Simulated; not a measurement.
Records of electronic-structure calculations.

**Simulated STM of 2 layers of MgO on Au(100)**

The cell holds 8 atoms: 4 Au, 2 O and 2 Mg. Its edges and angles: a = 2.977 Å, b = 2.977 Å, c = 27.825 Å, α = 90.0°, β = 90.0°, γ = 90.0°. Vacuum lies along c.

```xyz
8
Lattice="2.9769 0.0000 0.0000 0.0000 2.9769 0.0000 0.0000 0.0000 27.8250" Properties=species:S:1:pos:R:3
Au    1.4885    1.4885    8.5000
Au    0.0000    0.0000   10.5400
Au    1.4885    1.4885   12.5112
Au    0.0000    0.0000   14.4643
O     0.0000    0.0000   17.0364
Mg    1.4885    1.4885   16.9904
O     1.4885    1.4885   19.1680
Mg    0.0000    0.0000   19.1265
```

- method: plane-wave DFT, PBE-D3(BJ), built-in PAW; Tersoff-Hamann images (and 3 further levels or steps)
- program: unnamed code
- settings of one run: cutoff 420 eV, 20×20×1 k-mesh, Fermi-Dirac occupations, smearing width 0.05 eV, surface 2 layers of MgO on Au(100), biases (-0.2, -0.7, -1.5, 0.2, 0.7, 1.5) V, heights (3.5) Å
- cost: 6 runs, 4.7 min in all on 4 threads of Arm Neoverse V2, shared host (the runs of this entry)
- notes: The program’s warnings: xc potential rough in thin density. The metal is strained in the plane to fit the layer, and one registry was run. Spin-orbit coupling is left out, which matters for the bands of elements this heavy.
- work function: 3.26 eV
- filled states, sample bias -0.2 V, setpoint the mean density at 3.5 Å: corrugation 0.51 Å, highest over O
- filled states, sample bias -0.7 V, setpoint the mean density at 3.5 Å: corrugation 0.28 Å, highest over O
- filled states, sample bias -1.5 V, setpoint the mean density at 3.5 Å: corrugation 0.11 Å, highest over O
- empty states, sample bias +0.2 V, setpoint the mean density at 3.5 Å: corrugation 0.012 Å, highest over Mg
- empty states, sample bias +0.7 V, setpoint the mean density at 3.5 Å: corrugation 0.011 Å, highest over Mg
- empty states, sample bias +1.5 V, setpoint the mean density at 3.5 Å: corrugation 0.0076 Å, too flat to name a site

The bright spots lie over O in the filled states and over Mg in the empty states, with corrugations from 0.0076 to 0.51 Å. Between 3 and 5 Å the density falls as exp(−2κz) with κ from 0.74 to 1.24 Å⁻¹, so the current drops by a factor of 4.4 to 12 per ångström.

[Logs are printed without paths, hosts, clocks, repeated set-up lines and the standing remarks that a program may print on its own settings, such as how far it seeks lower states.]

[Hosts, paths, dates, database ids (printed as entryN), source tags and the programs' standing remarks are cut or masked in the printed files.]
